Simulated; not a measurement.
# Thickness series of a TaC/MoSe2/HfN junction, part 4 of 5

Wanted: T(E), the conductance and its decay constant for TaC/MoSe2/HfN. The lower electrode is TaC rock salt(111), the upper one HfN rock salt(111); the barrier is MoSe2 2H layers (two layers in the relaxed core). In the first transport cell, after relaxation, the nearest pair of electrode and barrier is C–Se at 3.30 Å, at a slant, too long for a bond, at the lower face and Hf–Se at 2.66 Å, along the normal, at the upper one. A gap without bonds adds to the barrier. All share a net of side 3.3 Å, which strains the lower electrode by +4.2 %, the upper one by +3.0 % and the barrier by +0.0 %, against typed lattice constants near PBE's. The first steps treat the bulk electrodes alone.

PBE+D3(BJ) DFT, plane waves, PAW files (the session's first sound run).

So far, transmission at the Fermi level (a spin, zone mean): step 5 (T(E) of the junction) 0.00231. Also channels of the lower lead: step 5 1.42.

## Step 6: Conductance, 36 atoms

Level of this step: PBE DFT, plane waves, PAW files; ballistic transmission by layer matching between semi-infinite leads.

The conductance needs T(E) within ten thermal energies of the Fermi level, on steps under 1.5 kT, and a finer mesh (30×30), since the current can rest on few wavevectors.

input.yaml reads:

```yaml
crystal:
  lattice:
    - [3.3, 0.0, 0.0]
    - [-1.65, 2.8578838325, 0.0]
    - [0.0, 0.0, 63.5120151378]
  atoms:
    - { symbol: C, position: [0.66666667, 0.33333333, 0.1102153661] }
    - { symbol: Ta, position: [0.0, 0.0, 0.1297162424] }
    - { symbol: C, position: [0.33333333, 0.66666667, 0.1492171186] }
    - { symbol: Ta, position: [0.66666667, 0.33333333, 0.1687179949] }
    - { symbol: C, position: [0.0, 0.0, 0.1882188712] }
    - { symbol: Ta, position: [0.33333333, 0.66666667, 0.2077197474] }
    - { symbol: C, position: [0.66666667, 0.33333333, 0.2272206237] }
    - { symbol: Ta, position: [0.0, 0.0, 0.2467215] }
    - { symbol: C, position: [0.33333333, 0.66666667, 0.2662223762] }
    - { symbol: Ta, position: [0.66666667, 0.33333333, 0.2857232525] }
    - { symbol: C, position: [0.0, 0.0, 0.3052241288] }
    - { symbol: Ta, position: [0.33333333, 0.66666667, 0.324725005] }
    - { symbol: C, position: [0.66666667, 0.33333333, 0.3442258813] }
    - { symbol: Ta, position: [0.0, 0.0, 0.3637267576] }
    - { symbol: C, position: [0.33333333, 0.66666667, 0.3769192089] }
    - { symbol: Se, position: [0.66666667, 0.33333333, 0.4194115864] }
    - { symbol: Mo, position: [0.33333333, 0.66666667, 0.4457608811] }
    - { symbol: Se, position: [0.66666667, 0.33333333, 0.4718950928] }
    - { symbol: Se, position: [0.33333333, 0.66666667, 0.5188662586] }
    - { symbol: Mo, position: [0.66666667, 0.33333333, 0.545146814] }
    - { symbol: Se, position: [0.33333333, 0.66666667, 0.5717009592] }
    - { symbol: Hf, position: [0.33333333, 0.66666667, 0.6135614221] }
    - { symbol: "N", position: [0.66666667, 0.33333333, 0.6298408494] }
    - { symbol: Hf, position: [0.0, 0.0, 0.6498365252] }
    - { symbol: "N", position: [0.33333333, 0.66666667, 0.6698322009] }
    - { symbol: Hf, position: [0.66666667, 0.33333333, 0.6898278766] }
    - { symbol: "N", position: [0.0, 0.0, 0.7098235523] }
    - { symbol: Hf, position: [0.33333333, 0.66666667, 0.7298192281] }
    - { symbol: "N", position: [0.66666667, 0.33333333, 0.7498149038] }
    - { symbol: Hf, position: [0.0, 0.0, 0.7698105795] }
    - { symbol: "N", position: [0.33333333, 0.66666667, 0.7898062553] }
    - { symbol: Hf, position: [0.66666667, 0.33333333, 0.809801931] }
    - { symbol: "N", position: [0.0, 0.0, 0.8297976067] }
    - { symbol: Hf, position: [0.33333333, 0.66666667, 0.8497932824] }
    - { symbol: "N", position: [0.66666667, 0.33333333, 0.8697889582] }
    - { symbol: Hf, position: [0.0, 0.0, 0.8897846339] }
kpoints:
  mp_grid: { grid: [12, 12, 1] }
scf:
  occupations: { method: fermi_dirac, width: 0.1 }
  max_iter: 150
hamiltonian:
  xc: pbe
output:
  transmission:
    kmesh: [30, 30]
    e_range: [-0.26, 0.27]
    de: 0.0375
    leads: [[6, 8], [28, 30]]
```

Command:

```bash
$ dft run input.yaml --threads 4 --pin off --max-ram 12288MiB --backend cpu --events-out ev --progress --plain --runs-dir out
```

Numbers of over 12 decimals in the logs are rounded to 6 here.

What it wrote:

```text
[...]
Crystal: 36 atoms, lattice volume = 598.983 Å³
Basis set: ecut = 420 eV, 11901 PW (Γ)
Bands: 275, of which v1, the nominal top of the filled ones, is band 229 counted from 1 (228 counted from 0)
Symmetry: 6 space group operations
[...]
k-points: 19 of 144 (time reversal used)
[...]
SCF iter   1: F=—  HF=-231808.089846 eV  |F-HF|=—  |Δ(HF+E_count)|=         —  Δρ=1.59e-2  dr2=3.49e2  ethr=1.77e-3  ⟨swp⟩=7.1  Hψ=21709  notcnv=0  defer=64
[...]
SCF iter  12: F=-231806.919610 eV  HF=-231806.919610 eV  |F-HF|=1.53e-8  |Δ(HF+E_count)|=   1.11e-8  Δρ=9.38e-7  dr2=1.87e-8  ethr=2.18e-11  ⟨swp⟩=14.5  Hψ=20707  notcnv=0
SCF 1 converged in 12 iterations: F = -231806.919610 eV  dr2 = 1.87e-8
[...]
transmission: 476 of 4732 steps passed
transmission: 952 of 4732 steps passed
[...]
transmission: 4732 of 4732 steps passed
SCF converged after 12 iterations
Free energy (F): -231806.919610 eV
[...]
Internal energy: -231806.463855 eV  (E = F + TS)
E sigma→0 (E₀):  -231806.691732 eV
Entropy (-TS):   -0.455754 eV (-12.660 meV/atom)
Fermi energy:    13.768260 eV
[...]
--- Band table (eV; the first three rows and the last of 19) ---
  k-point 0: bands = [... 225 lower, 13.5366, 13.5366, 13.7306, 13.7467, 13.7467, 13.8550, 13.9007, 13.9476, ... 42 higher]
  k-point 1: bands = [... 225 lower, 13.4283, 13.5865, 13.6078, 13.7236, 13.7568, 13.8864, 13.9662, 14.0152, ... 42 higher]
  k-point 2: bands = [... 225 lower, 13.3077, 13.3163, 13.4888, 13.5711, 13.9348, 13.9430, 13.9489, 14.0805, ... 42 higher]
  k-point 18: bands = [... 225 lower, 13.8194, 14.0777, 14.1794, 14.1942, 14.2107, 14.2150, 14.3383, 14.4788, ... 42 higher]
--- Transmission ---
  basis      : 85 plane waves across, 52 finite elements along
  points     : 91, standing for a mesh of 30 x 30
  filling    : by the input's occupations and mesh, since the crystals that have channels conduct as metals do. If one of these is a semiconductor, that mesh has misplaced its level
[...]
filled         : 3.0 meV under the level at which it is neutral
    channels       : 1.386667e0 a spin
    conductance    : 1.1380e15 S/m² at 300 K; may be off by some 0.0 % by where its bands' edges are placed, 3.9 % from the k-mesh, 0.1 % from the distance to neutral
    slowest decay  : 0.1275 /Å at (0.3333, 0.3333)
[...]
filled         : 10.8 meV under the level at which it is neutral
    channels       : 1.392222e0 a spin
[...]
slowest decay  : 0.2038 /Å at (0.3333, 0.3333)
  junction   : crystal 0 to crystal 1, 15.58 to 46.23 Å
    transmission   : 2.406234e-3 a spin
    conductance    : 2.0145e12 S/m² at 300 K (2.1032e12 on every other point, 2.0231e12 on every other energy)
    error estimate : 0.4 % from the energy spacing and 0.1 % from band edges of the leads and from resonances (wavevectors taken as independent; lower de), 9.4 % from the k-mesh, 84.3 % from the steps of its leads' Hamiltonians or their offsets (lay more layers), 2.5 % from the distance to neutral
    resistance     : 4.9552e-1 Ω µm² beyond half of each lead's own
```

It took 5.9 min on 4 threads of Arm Neoverse V1, shared host; peak memory 4.7 GiB; 22 min of CPU time.

This step gave:

```
transmission at the Fermi level (a spin, zone mean) : 0.002406
channels of the lower lead                          : 1.387
channels of the upper lead                          : 1.392
ballistic conductance of the lower lead             : 1.14e15 S/m²
ballistic conductance of the upper lead             : 1.13e15 S/m²
junction conductance                                : 2.01e12 S/m²
error estimates by source, in the log's order       : 0.4, 0.1, 9.4, 84.3, 2.5 %
resistance-area product beyond the leads            : 0.4955 Ω um²
```

One spin. The transmission, zone mean by energy, zero at the Fermi level:

```csv
energy (eV),"transmission, zone mean"
-0.260,0.0135
-0.223,0.00813
-0.185,0.00540
-0.147,0.00410
-0.110,0.00324
-0.072,0.00296
-0.035,0.00264
0.003,0.00241
0.040,0.00214
0.077,0.00213
0.115,0.00201
0.152,0.00184
0.190,0.00184
0.228,0.00182
0.265,0.00175
```

One spin. Open channels, zone mean against energy, zero at the Fermi level:

```csv
energy (eV),lower lead,upper lead
-0.260,1.29,1.26
-0.223,1.29,1.27
-0.185,1.35,1.31
-0.147,1.34,1.33
-0.110,1.36,1.35
-0.072,1.37,1.37
-0.035,1.38,1.38
0.003,1.39,1.39
0.040,1.4,1.39
0.077,1.42,1.39
0.115,1.42,1.41
0.152,1.46,1.43
0.190,1.47,1.43
0.228,1.47,1.45
0.265,1.51,1.45
```

Transmission over k1 and k2. At 0.0025 eV from the Fermi level; zeros and values more than six decades under the largest are shown at that floor.

log10 of the mean of each cell. Values, 12 rows by 16 columns:
```
-4.5 -4.9 -5.1 -3.0 -2.1 -2.3 -3.6 -4.9 -5.0 -4.0 -4.2 -3.8 -3.0 -3.3 -4.1 -3.9
-4.6 -5.1 -5.3 -3.5 -2.0 -1.8 -2.1 -4.3 -5.3 -4.8 -4.7 -4.0 -3.6 -3.6 -3.8 -4.1
-2.7 -2.4 -2.6 -3.1 -2.5 -2.3 -2.2 -3.0 -3.5 -2.9 -2.4 -2.4 -2.7 -3.3 -3.3 -3.0
-2.8 -2.0 -1.8 -2.0 -3.0 -2.8 -2.8 -3.0 -2.8 -2.3 -1.8 -1.8 -2.3 -3.8 -4.0 -3.9
-4.4 -3.3 -2.1 -2.1 -3.0 -2.9 -2.9 -2.8 -2.7 -3.0 -2.9 -1.9 -2.5 -4.5 -4.3 -3.9
-4.8 -5.1 -4.6 -3.3 -3.0 -2.7 -2.7 -2.7 -2.9 -2.7 -2.8 -2.8 -3.3 -4.9 -5.0 -4.6
-4.2 -4.2 -5.0 -4.0 -2.6 -2.6 -2.9 -2.8 -2.7 -2.5 -3.1 -2.9 -2.7 -2.6 -4.1 -4.9
-4.3 -4.2 -4.7 -3.0 -1.9 -1.9 -2.8 -3.0 -2.7 -3.1 -2.8 -2.8 -2.6 -1.8 -2.1 -3.1
-3.0 -3.5 -3.8 -3.0 -2.2 -1.9 -1.9 -3.0 -3.0 -2.9 -3.0 -2.9 -2.5 -1.9 -1.9 -2.1
-3.2 -3.1 -3.6 -3.1 -3.1 -3.1 -3.4 -4.3 -3.7 -2.2 -2.0 -1.9 -2.9 -4.1 -3.3 -3.1
-4.2 -4.0 -3.8 -3.2 -3.6 -4.3 -4.2 -4.8 -5.2 -3.8 -2.1 -1.8 -2.3 -4.6 -5.2 -4.9
-4.3 -4.0 -4.3 -3.1 -2.9 -4.2 -4.0 -4.4 -5.0 -4.4 -3.5 -2.4 -2.5 -4.2 -4.5 -4.7
```
Columns: k1 (b1) from -0.5 to 0.467; rows upwards: k2 (b2) from -0.5 to 0.467.

G = 2.0e12 S/m² (1/G = 0.496 Ω µm²). The largest error estimate is 84 %, from the leads' potential steps. In the worse lead the potential repeats within 87 meV, which the program flags as too much for a lead, so G carries that doubt. By hand, Landauer's formula with T at one energy: G = (e²/h) ΣT / A = 3.874e-5 S × 0.00481 / 9.431 Å² = 2.0e12 S/m², with T summed over both spins. The printed value averages T over the Fermi window and is 1.0 times this.

## Step 7: Conductance, atomic planes in the barrier 12, gap between the electrodes 27.66 Å

System of this step: TaC/MoSe2/HfN. The cell holds 42 atoms: 8 C, 7 Ta, 8 Se, 4 Mo, 8 Hf and 7 N. Its edges and angles: a = 3.300 Å, b = 3.300 Å, c = 76.145 Å, α = 90.0°, β = 90.0°, γ = 120.0°. Regions: left electrode, 15 atoms (8 C and 7 Ta); barrier, 12 atoms (8 Se and 4 Mo); right electrode, 15 atoms (8 Hf and 7 N). Vacuum lies along c.

Barrier layers are added or taken out in the middle, and the relaxed faces stay.

input.yaml reads:

```yaml
crystal:
  lattice:
    - [3.3, 0.0, 0.0]
    - [-1.65, 2.8578838325, 0.0]
    - [0.0, 0.0, 76.145148423]
  atoms:
    - { symbol: C, position: [0.66666667, 0.33333333, 0.0919296915] }
    - { symbol: Ta, position: [0.0, 0.0, 0.1081952051] }
    - { symbol: C, position: [0.33333333, 0.66666667, 0.1244607187] }
    - { symbol: Ta, position: [0.66666667, 0.33333333, 0.1407262323] }
    - { symbol: C, position: [0.0, 0.0, 0.1569917459] }
    - { symbol: Ta, position: [0.33333333, 0.66666667, 0.1732572595] }
    - { symbol: C, position: [0.66666667, 0.33333333, 0.1895227732] }
    - { symbol: Ta, position: [0.0, 0.0, 0.2057882868] }
    - { symbol: C, position: [0.33333333, 0.66666667, 0.2220538004] }
    - { symbol: Ta, position: [0.66666667, 0.33333333, 0.238319314] }
    - { symbol: C, position: [0.0, 0.0, 0.2545848276] }
    - { symbol: Ta, position: [0.33333333, 0.66666667, 0.2708503412] }
    - { symbol: C, position: [0.66666667, 0.33333333, 0.2871158549] }
    - { symbol: Ta, position: [0.0, 0.0, 0.3033813685] }
    - { symbol: C, position: [0.33333333, 0.66666667, 0.314385079] }
    - { symbol: Se, position: [0.66666667, 0.33333333, 0.3498276066] }
    - { symbol: Mo, position: [0.33333333, 0.66666667, 0.3718053273] }
    - { symbol: Se, position: [0.66666667, 0.33333333, 0.393603649] }
    - { symbol: Se, position: [0.33333333, 0.66666667, 0.4327818955] }
    - { symbol: Mo, position: [0.66666667, 0.33333333, 0.4547022814] }
    - { symbol: Se, position: [0.33333333, 0.66666667, 0.4768508661] }
    - { symbol: Se, position: [0.66666667, 0.33333333, 0.5157361844] }
    - { symbol: Mo, position: [0.33333333, 0.66666667, 0.5377139051] }
    - { symbol: Se, position: [0.66666667, 0.33333333, 0.5595122269] }
    - { symbol: Se, position: [0.33333333, 0.66666667, 0.5986904734] }
    - { symbol: Mo, position: [0.66666667, 0.33333333, 0.6206108592] }
    - { symbol: Se, position: [0.33333333, 0.66666667, 0.642759444] }
    - { symbol: Hf, position: [0.33333333, 0.66666667, 0.677674897] }
    - { symbol: "N", position: [0.66666667, 0.33333333, 0.6912534277] }
    - { symbol: Hf, position: [0.0, 0.0, 0.7079316493] }
    - { symbol: "N", position: [0.33333333, 0.66666667, 0.7246098709] }
    - { symbol: Hf, position: [0.66666667, 0.33333333, 0.7412880925] }
    - { symbol: "N", position: [0.0, 0.0, 0.7579663141] }
    - { symbol: Hf, position: [0.33333333, 0.66666667, 0.7746445357] }
    - { symbol: "N", position: [0.66666667, 0.33333333, 0.7913227573] }
    - { symbol: Hf, position: [0.0, 0.0, 0.8080009789] }
    - { symbol: "N", position: [0.33333333, 0.66666667, 0.8246792005] }
    - { symbol: Hf, position: [0.66666667, 0.33333333, 0.8413574221] }
    - { symbol: "N", position: [0.0, 0.0, 0.8580356437] }
    - { symbol: Hf, position: [0.33333333, 0.66666667, 0.8747138653] }
    - { symbol: "N", position: [0.66666667, 0.33333333, 0.8913920869] }
    - { symbol: Hf, position: [0.0, 0.0, 0.9080703085] }
kpoints:
  mp_grid: { grid: [12, 12, 1] }
scf:
  occupations: { method: fermi_dirac, width: 0.1 }
  max_iter: 150
hamiltonian:
  xc: pbe
output:
  transmission:
    kmesh: [30, 30]
    e_range: [-0.26, 0.27]
    de: 0.0375
    leads: [[6, 8], [34, 36]]
```

What it wrote:

```text
[...]
Crystal: 42 atoms, lattice volume = 718.126 Å³
Basis set: ecut = 420 eV, 14259 PW (Γ)
Bands: 330, of which v1, the nominal top of the filled ones, is band 275 counted from 1 (274 counted from 0)
Symmetry: 6 space group operations
[...]
k-points: 19 of 144 (time reversal used)
[...]
SCF iter   1: F=—  HF=-263600.630021 eV  |F-HF|=—  |Δ(HF+E_count)|=         —  Δρ=1.58e-2  dr2=5.87e2  ethr=1.77e-3  ⟨swp⟩=7.1  Hψ=26225  notcnv=0  defer=65
[...]
SCF iter  18: F=-263599.214220 eV  HF=-263599.214220 eV  |F-HF|=4.75e-8  |Δ(HF+E_count)|=   4.19e-9  Δρ=1.14e-6  dr2=5.53e-8  ethr=1.82e-11  ⟨swp⟩=2.3  Hψ=11226  notcnv=0
SCF 1 converged in 18 iterations: F = -263599.214220 eV  dr2 = 5.53e-8
[...]
transmission: 638 of 6370 steps passed
transmission: 1276 of 6370 steps passed
[...]
transmission: 6370 of 6370 steps passed
SCF converged after 18 iterations
Free energy (F): -263599.214220 eV
[...]
Internal energy: -263598.751248 eV  (E = F + TS)
E sigma→0 (E₀):  -263598.982734 eV
Entropy (-TS):   -0.462973 eV (-11.023 meV/atom)
Fermi energy:    13.626306 eV
[...]
--- Band table (eV; the first three rows and the last of 19) ---
  k-point 0: bands = [... 271 lower, 13.3948, 13.3948, 13.6050, 13.6050, 13.6950, 13.7132, 13.7590, 13.8058, ... 51 higher]
  k-point 1: bands = [... 271 lower, 13.2979, 13.4458, 13.5333, 13.5818, 13.6374, 13.7440, 13.8266, 13.8733, ... 51 higher]
  k-point 2: bands = [... 271 lower, 13.1743, 13.1937, 13.3558, 13.4171, 13.7882, 13.8012, 13.8073, 13.9387, ... 51 higher]
  k-point 18: bands = [... 271 lower, 13.6759, 13.9353, 14.0374, 14.0526, 14.0690, 14.0717, 14.1873, 14.3309, ... 51 higher]
--- Transmission ---
  basis      : 85 plane waves across, 70 finite elements along
  points     : 91, standing for a mesh of 30 x 30
[...]
filled         : 2.9 meV under the level at which it is neutral
    channels       : 1.386667e0 a spin
[...]
slowest decay  : 0.1274 /Å at (0.3333, 0.3333)
[...]
filled         : 10.6 meV under the level at which it is neutral
    channels       : 1.392222e0 a spin
[...]
slowest decay  : 0.2037 /Å at (0.3333, 0.3333)
  junction   : crystal 0 to crystal 1, 15.58 to 58.86 Å
    transmission   : 6.221350e-6 a spin
[...]
resistance     : 1.8583e2 Ω µm² beyond half of each lead's own
```

Elapsed: 13 min, on 4 threads; peak memory 6.2 GiB; 49 min of CPU time.

This step gave:

```
free energy                                         : -263599.2142 eV
Fermi energy                                        : 13.63 eV
transmission at the Fermi level (a spin, zone mean) : 6.22e-6
potential step in the upper lead                    : 36.4 meV
ballistic conductance of the upper lead             : 1.14e15 S/m²
junction conductance                                : 5.38e9 S/m²
error estimates by source, in the log's order       : 0.2, 0.2, 14.1, 100.3, 4.3 %
resistance-area product beyond the leads            : 185.8 Ω um²
```

One spin. Table of transmission, zone mean by energy, zero at the Fermi level:

```csv
energy (eV),"transmission, zone mean"
-0.260,2.6e-5
-0.223,3.1e-5
-0.185,2.0e-5
-0.147,8.7e-5
-0.110,7.3e-6
-0.072,6.7e-6
-0.035,6.2e-6
0.003,6.2e-6
0.040,5.4e-6
0.077,5.5e-6
0.115,5.4e-6
0.152,5.4e-6
0.190,5.9e-6
0.228,6.5e-6
0.265,7.0e-6
```

One spin. Open channels, zone mean against energy, zero at the Fermi level:

(Unchanged from step 6.)

Transmission over k1 and k2. At 0.0025 eV from the Fermi level; zeros and values more than six decades under the largest are shown at that floor.

log10 of the mean of each cell. Values, 12 rows by 16 columns:
```
-8.2 -8.8 -8.7 -5.9 -4.9 -5.0 -6.4 -8.7 -8.6 -8.0 -7.3 -6.7 -6.1 -6.3 -6.8 -7.4
-8.2 -9.0 -8.9 -6.3 -4.5 -4.3 -4.6 -7.1 -8.9 -8.5 -7.7 -6.7 -6.2 -6.1 -6.2 -7.0
-5.9 -5.2 -5.1 -5.7 -5.0 -4.8 -4.7 -5.5 -6.1 -5.5 -5.1 -5.4 -5.9 -6.0 -5.9 -6.1
-6.0 -4.7 -4.3 -4.5 -5.6 -5.5 -5.1 -5.6 -5.5 -4.7 -4.3 -4.4 -5.1 -7.0 -6.6 -6.9
-8.1 -6.1 -4.7 -4.5 -5.4 -5.2 -6.9 -7.1 -6.1 -5.2 -5.3 -4.4 -5.1 -7.7 -7.9 -7.7
-8.3 -9.0 -7.5 -5.8 -5.6 -5.5 -6.9 -6.9 -7.2 -6.7 -5.6 -5.4 -5.9 -7.8 -8.9 -8.3
-8.0 -8.2 -8.7 -6.8 -5.1 -5.1 -5.3 -7.1 -6.9 -6.9 -6.3 -5.3 -5.2 -5.0 -6.9 -8.7
-8.0 -7.1 -7.8 -5.9 -4.5 -4.4 -5.2 -5.6 -5.8 -6.6 -5.7 -5.2 -5.1 -4.3 -4.7 -6.0
-6.3 -6.4 -6.4 -6.2 -5.0 -4.5 -4.4 -5.5 -5.6 -5.1 -5.4 -5.5 -5.0 -4.4 -4.5 -5.1
-6.6 -6.0 -6.1 -5.9 -6.3 -6.0 -6.2 -7.1 -6.3 -4.7 -4.4 -4.4 -5.4 -6.9 -6.1 -6.1
-7.9 -6.6 -6.3 -5.9 -6.3 -6.8 -7.8 -8.7 -9.0 -6.6 -4.7 -4.4 -5.0 -7.8 -9.2 -8.6
-8.1 -7.5 -7.3 -6.3 -6.3 -7.3 -7.8 -8.1 -8.5 -8.2 -6.4 -5.4 -5.5 -7.6 -8.2 -8.4
```
Columns: k1 (b1) from -0.5 to 0.467; rows upwards: k2 (b2) from -0.5 to 0.467.

G = 5.4e9 S/m² (1/G = 186 Ω µm²), 0.0027 times the step before of this kind. The largest error estimate is 100 %, from the leads' potential steps. In the worse lead the potential repeats within 87 meV, which the program flags as too much for a lead, so G carries that doubt.

## Step 8: Fit against thickness

This step: Fit of the logarithm of the conductance against the barrier's thickness, from PBE DFT, plane waves, PAW files.

No new run: the transmissions are set side by side. Too few thicknesses, or no steady fall, allow no fit.

[end of part 4 of 5]

[Logs are printed without paths, hosts, clocks, repeated set-up lines and the standing remarks that a program may print on its own settings, such as how far it seeks lower states.]

[Hosts, paths, dates, database ids (printed as entryN), source tags and the programs' standing remarks are cut or masked in the printed files.]
